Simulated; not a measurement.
Entries from a set of simulations; values are calculated unless marked as measured. Some values are withheld and marked by numbers in brackets.

```
Lattice dynamics of AlH3 (model cell, started as ReO3 type)
1.0
     3.41201    0.00000    0.00000
     0.00000    3.41201    0.00000
     0.00000    0.00000    3.41201
Al H
1 3
Direct
  0.00000 0.00000 0.00000
  0.50000 0.00000 0.00000
  0.00000 0.50000 0.00000
  0.00000 0.00000 0.50000
# method: DFT PBEsol, scalar-relativistic, plane waves, PAW
# program: unnamed code
# settings of one run: cutoff 420 eV, 12×12×12 k-mesh, 4×4×4 q-mesh, fixed occupations
# cost: 2 runs, 1.9 min in all on 4 threads of Arm Neoverse V2, shared host (the runs of this entry)
# notes: The structure was built from a prototype and need not be the compound’s stable phase. The program’s warnings: vibrations at or below zero. The starting cell was built on a prototype and not taken from a measurement, so the phase need not exist. These are harmonic frequencies at zero temperature: anharmonic shifts, linewidths and thermal expansion are left out.
# space group (within 0.01 Å): Pm-3m
# volume per atom: 9.93 Å³
# gap on the k-mesh: 0.498 eV
# highest optical mode at the zone centre (no LO-TO term): [2]
# top of the zone-centre spectrum with the field: [1]
# lowest optical zone-centre mode: 492 cm⁻¹
# mean high-frequency dielectric constant: 4.06
# mean static dielectric constant: 11.7
# largest Born charge (third of the trace): 2.79 e
# lowest mode on the q mesh (acoustic modes at Γ apart): -315 cm⁻¹
# highest frequency on the path or at a solved wavevector: 2152 cm⁻¹
# imaginary modes on the 4×4×4 q mesh: yes
```

Fill in the bracketed values.

[1] top of the zone-centre spectrum with the field (AlH3 (model cell, started as ReO3 type)): 2058 cm⁻¹. With the macroscopic field of the longitudinal modes the top of the zone-centre spectrum lies at 2058 cm⁻¹, against 1864 cm⁻¹ without it.
[2] highest optical mode at the zone centre (no LO-TO term) (AlH3 (model cell, started as ReO3 type)): 1864 cm⁻¹. Without the field, the optical modes at Γ span 492 to 1864 cm⁻¹.

[Logs are printed without paths, hosts, clocks, repeated set-up lines and the standing remarks that a program may print on its own settings, such as how far it seeks lower states.]

[Hosts, paths, dates, database ids (printed as entryN), source tags and the programs' standing remarks are cut or masked in the printed files.]
